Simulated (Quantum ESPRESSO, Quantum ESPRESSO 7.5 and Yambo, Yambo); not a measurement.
# Excitons of Te2W (2H monolayer) on ever denser meshes

How far does the k mesh set the exciton binding of Te2W (2H monolayer)?

Program: Quantum ESPRESSO 7.5 and Yambo 5.3.0. Level of theory: PBE and many-body steps on it, plane waves. Results are calculated unless marked as measured.

### 1. The starting structure

The cell holds 3 atoms: 1 W and 2 Te. Its edges and angles: a = 3.563 Å, b = 3.563 Å, c = 17.000 Å, α = 90.0°, β = 90.0°, γ = 120.0°. Vacuum lies along c.

The structure was relaxed with PBE. The runs that relaxed it are not among those shown. Spin-orbit coupling is left out unless a step names it.

### 2. Empty states on the mesh, 6×6×1 mesh, 118 bands

This step: Quantum ESPRESSO 7.5; DFT, PBE, plane waves, norm-conserving pseudopotentials.

The sums over transitions need many empty states on a uniform mesh; this step solves for them.

pw.in reads:

```
&control
  calculation = 'nscf'
  prefix = 'x'
  outdir = 'o'
  pseudo_dir = 'pseudo'
/
&system
  ibrav = 0
  nat = 3
  ntyp = 2
  ecutwfc = 88.0
  nbnd = 118
  force_symmorphic = .true.
/
&electrons
  conv_thr = 1e-9
  electron_maxstep = 80
  diago_full_acc = .true.
  diago_thr_init = 5e-6
/
ATOMIC_SPECIES
  W 183.84 W.upf
  Te 127.6 Te.upf
CELL_PARAMETERS angstrom
  3.5629589820 0.0000000000 0.0000000000
  -1.7814794910 3.0856129910 0.0000000000
  0.0000000000 0.0000000000 17.0000000000
ATOMIC_POSITIONS crystal
  W 0.3333333333 0.6666666667 0.5000000000
  Te 0.6666666667 0.3333333333 0.6068404157
  Te 0.6666666667 0.3333333333 0.3931595843
K_POINTS automatic
  6 6 1 0 0 0
```

Run with:

```console
$ OMP_NUM_THREADS=1 mpirun -n 8 pw.x -nk 4 -in pw.in > pw.out
```

The log of the run:

```text
Program PWSCF v.7.5 starts

     This program is part of the open-source Quantum ESPRESSO suite
     for quantum simulation of materials; please cite
         "P. Giannozzi et al., J. Phys.:Condens. Matter 21 395502 (2009);
         "P. Giannozzi et al., J. Phys.:Condens. Matter 29 465901 (2017);
         "P. Giannozzi et al., J. Chem. Phys. 152 154105 (2020);
     in publications or presentations arising from this work. More details at

     Atomic positions and unit cell read from directory:
     o/x.save/

     Message from routine setup:
[...]
22.8978  22.9886  23.3500  23.4486  24.0160  24.5018  24.7983  25.0309
     [... 3 further rows ...]
    32.3892  32.6464  32.6855  32.7459  33.2133  33.2907  33.8142  34.0218
    34.3047  34.3786  34.6978  34.9526  35.3152  35.3770

          k = 0.0000-0.5774 0.0000 ( 17584 PWs)   bands (ev):

     [... further k-points ...]

     highest occupied, lowest unoccupied level (ev):     2.9054    3.9582

     XML data file, pseudopotentials, collected wavefunctions

=------------------------------------------------------------------------------=
   JOB DONE.
=------------------------------------------------------------------------------=
```

Elapsed: 34 s, on 8 MPI ranks of Arm Neoverse V1, shared host; peak memory 1.2 GiB; 4.5 min of CPU time.

This step gave:

| Property | Result |
| --- | --- |
| gap | 1.053 eV |
| k of the valence top | 0.3333, 0.3333, 0 |
| k of the conduction bottom | 0.3333, 0.3333, 0 |
| least direct gap | 1.053 eV |
| k points computed | 7 |
| lowest point of the top converged band, above the valence top | 31.82 eV |

On this mesh the gap is 1.053 eV.

The density comes from a self-consistent run that is not shown.

### 3. Conversion and set-up

This step: Yambo 5.3.0; conversion and set-up on PBE, plane waves, norm-conserving pseudopotentials.

The states are converted to the many-body program's format and the q mesh is built.

Run with:

```console
$ (cd o/x.save; p2y > p2y.log; mv SAVE ../..); yambo > setup.log
```

The log of the run:

```text
 Yambo, version 5.3.0

 [02] CORE Variables Setup
 =========================

  [02.01] Unit cells
  ==================

  Cell kind             :  HCP
  Atoms in the cell     :  W  Te
  number of W  atoms    :  1
  number of Te atoms    :  2

  List of atomic masses
  Mass of W     :  183.8400
  Mass of Te    :  127.6000

  List of atomic coordinates    : [cc]
  W1       : -0.33665E-09   3.8873       16.063      order 1
  Te1       :   3.36651   1.94365  19.49496  order 2
  Te2       :   3.36651   1.94365  12.63039  order 3

[...]
BZ  Q-points                                      :   36

 K/Q-points units:
 rlu = crystal or reduced units; cc = cartesian coordinates; iku = interal k-units

 Q [1]          [rlu]:  0.000000  0.000000  0.000000
 Q [2]          [rlu]:  0.59066E-17  0.16667       0.0000
 Q [3]          [rlu]:  0.11813E-16  0.33333       0.0000
 Q [4]          [rlu]: -0.17720E-16 -0.50000       0.0000
 Q [5]          [rlu]:  0.166667  0.166667  0.000000
 Q [6]          [rlu]:  0.166667  0.333333  0.000000
 Q [7]          [rlu]:  0.333333  0.333333  0.000000

  [03.01] X indexes
  =================

   [03.01.01] Sigma indexes
   ========================

 [06] Game Over & Game summary
```

### 4. Screening and self-energy, 6×6×1 mesh, 118 bands, screening to 108.8 eV

G0W0 replaces the xc potential by the self-energy, built once from these orbitals. Only a window of levels is corrected, while the sums run over the empty bands that the input names.

This step: G0W0 on PBE, plane waves, norm-conserving pseudopotentials.

gw1.in reads:

```
HF_and_locXC
gw0
dyson
ppa
em1d
rim_cut
rim_w
RandQpts= 3000000
RandGvec= 100 RL
CUTGeo= "slab z"
RandGvecW= 9 RL
EXXRLvcs= 88 Ry
VXCRLvcs= 352 Ry
Chimod= "HARTREE"
% BndsRnXp
 1 | 118 |
%
NGsBlkXp= 8 Ry
% LongDrXp
 1 | 1 | 0 |
%
% GbndRnge
 1 | 118 |
%
DysSolver= "n"
ExtendOut
PPAPntXp= 27.21138 eV
% QPkrange
 7 | 7 | 30 | 33 |
 1 | 1 | 30 | 33 |
%
```

Run with:

```console
$ OMP_NUM_THREADS=2 mpirun -n 4 yambo -F gw1.in -J gw1 -C gw1 > gw1.log
```

The log of the run:

```text
 Yambo, version 5.3.0

 [02] CORE Variables Setup
 =========================

  [... cell, symmetries and grids as in the set-up ...]

  [02.05] Energies & Occupations
  ==============================

  [X] === General ===
  [X] Electronic Temperature                        :  0.000000  0.000000 [eV K]
  [X] Bosonic    Temperature                        :  0.000000  0.000000 [eV K]
  [X] Finite Temperature mode                       : no
  [X] El. density                                   :  0.33173E+24 [cm-3]
[...]
QP @ state[ 1 ] b range                          :   30   33
  QP @ state[ 2 ] K range                          :   7   7
  QP @ state[ 2 ] b range                          :   30   33
  GF energies kind                                 : Perdew, Burke & Ernzerhof(X)+Perdew, Burke & Ernzerhof(C)
  GF WF`s kind                                     : Perdew, Burke & Ernzerhof(X)+Perdew, Burke & Ernzerhof(C)
  Xs energies kind                                 : Perdew, Burke & Ernzerhof(X)+Perdew, Burke & Ernzerhof(C)
  Xs WF`s kind                                     : Perdew, Burke & Ernzerhof(X)+Perdew, Burke & Ernzerhof(C)

 [14] Game Over & Game summary
```

Numbers from this step:

```yaml
g0w0_gap_on_the_points_computed: 1.762 eV
starting_gap_on_the_mesh: 1.053 eV
k_of_the_valence_top: 0.3333, 0.3333, 0
k_of_the_conduction_bottom: 0.3333, 0.3333, 0
least_direct_g0w0_gap_on_the_computed_points: 1.762 eV
```

The gap on the mesh goes from 1.05 eV to 1.76 eV, a correction of +0.71 eV.

The gap opens by 0.709 eV; the next steps shift the empty bands rigidly by 0.709 eV. The exciton steps add spin-orbit coupling, which this shift does not hold.

### 5. Empty states on the mesh, 6×6×1 mesh, 106 bands

This step: Quantum ESPRESSO 7.5; DFT, PBE with spin-orbit coupling, plane waves, norm-conserving pseudopotentials.

pw.in: that of step 2 with these lines changed.

```diff
@@ -11,4 +11,6 @@
   ecutwfc = 88.0
-  nbnd = 118
+  nbnd = 106
   force_symmorphic = .true.
+  noncolin = .true.
+  lspinorb = .true.
 /
```

Run with:

```console
$ OMP_NUM_THREADS=1 mpirun -n 8 pw.x -nk 4 -in pw.in > pw.out
```

The log of the run:

```text
[banner, memory and clock lines left out]
Program PWSCF v.7.5 starts

     Atomic positions and unit cell read from directory:
     o/x.save/

     Message from routine setup:
     using ibrav=0 with symmetry is DISCOURAGED, use correct ibrav instead

     bravais-lattice index     =            0
     lattice parameter (alat)  =       6.7330  a.u.
     unit-cell volume          =    1261.2402 (a.u.)^3
     number of atoms/cell      =            3
     number of atomic types    =            2
     number of electrons       =        62.00
[...]
17.3742  17.3742

          k = 0.0000 0.3849 0.0000 ( 17580 PWs)   bands (ev):

  -156.2144-156.2144-156.2144-156.2144-113.0316-113.0316-113.0316-113.0316
  -103.3442-103.3442-103.3442-103.3442-103.3042-103.3042-103.3041-103.3041
[...]
12.7667  12.7667  13.5843  13.5843  14.3687  14.3687  14.6113  14.6113
    14.8890  14.8890  15.7903  15.7903  16.2419  16.2419  16.2918  16.2918
    16.4127  16.4127

          k = 0.0000-0.5774 0.0000 ( 17584 PWs)   bands (ev):

     [... further k-points ...]

     highest occupied, lowest unoccupied level (ev):     3.1938    3.9314

     XML data file, pseudopotentials, collected wavefunctions
```

Elapsed: 37 s, on 8 MPI ranks; peak memory 2 GiB.

This step gave:

```yaml
gap: 0.7375 eV
k_of_the_valence_top: 0.3333, 0.3333, 0
k_of_the_conduction_bottom: 0.3333, 0.3333, 0
least_direct_gap: 0.7375 eV
k_points_computed: 7
lowest_point_of_the_top_converged_band_above_the_valence_top: 12.03 eV
```

On this mesh the gap is 0.738 eV.

The density comes from a self-consistent run that is not shown, made with spin-orbit coupling and fully relativistic files.

### 6. Conversion and set-up

This step: Yambo 5.3.0; conversion and set-up on PBE with spin-orbit coupling, plane waves, norm-conserving pseudopotentials.

Run with:

```console
$ (cd o/x.save; p2y > p2y.log; mv SAVE ../..); yambo > setup.log
```

The log of the run:

```text
 Yambo, version 5.3.0

 [02] CORE Variables Setup
 =========================

  [02.01] Unit cells
  ==================

  Cell kind             :  HCP
  Atoms in the cell     :  W  Te
  number of W  atoms    :  1
  number of Te atoms    :  2

  List of atomic masses
  Mass of W     :  183.8400
  Mass of Te    :  127.6000

  List of atomic coordinates    : [cc]
  W1       : -0.33665E-09   3.8873       16.063      order 1
  Te1       :   3.36651   1.94365  19.49496  order 2
  Te2       :   3.36651   1.94365  12.63039  order 3

[...]
BZ  Q-points                                      :   36

 K/Q-points units:
 rlu = crystal or reduced units; cc = cartesian coordinates; iku = interal k-units

 Q [1]          [rlu]:  0.000000  0.000000  0.000000
 Q [2]          [rlu]:  0.59066E-17  0.16667       0.0000
 Q [3]          [rlu]:  0.11813E-16  0.33333       0.0000
 Q [4]          [rlu]: -0.17720E-16 -0.50000       0.0000
 Q [5]          [rlu]:  0.166667  0.166667  0.000000
 Q [6]          [rlu]:  0.166667  0.333333  0.000000
 Q [7]          [rlu]:  0.333333  0.333333  0.000000

  [03.01] X indexes
  =================

   [03.01.01] Sigma indexes
   ========================

 [06] Game Over & Game summary
```

(Continued in part 2 of 4.)

[Paths, hosts, dates, memory and timing lines, banners, echoed tables and standing remarks are left out of the program output.]

[Logs are printed without paths, hosts, clocks, repeated set-up lines and the standing remarks that a program may print on its own settings, such as how far it seeks lower states.]

[Runs of the session that timed out or met a known fault of the program may be left out.]

[Hosts, paths, dates, database ids (printed as entryN), source tags and the programs' standing remarks are cut or masked in the printed files.]
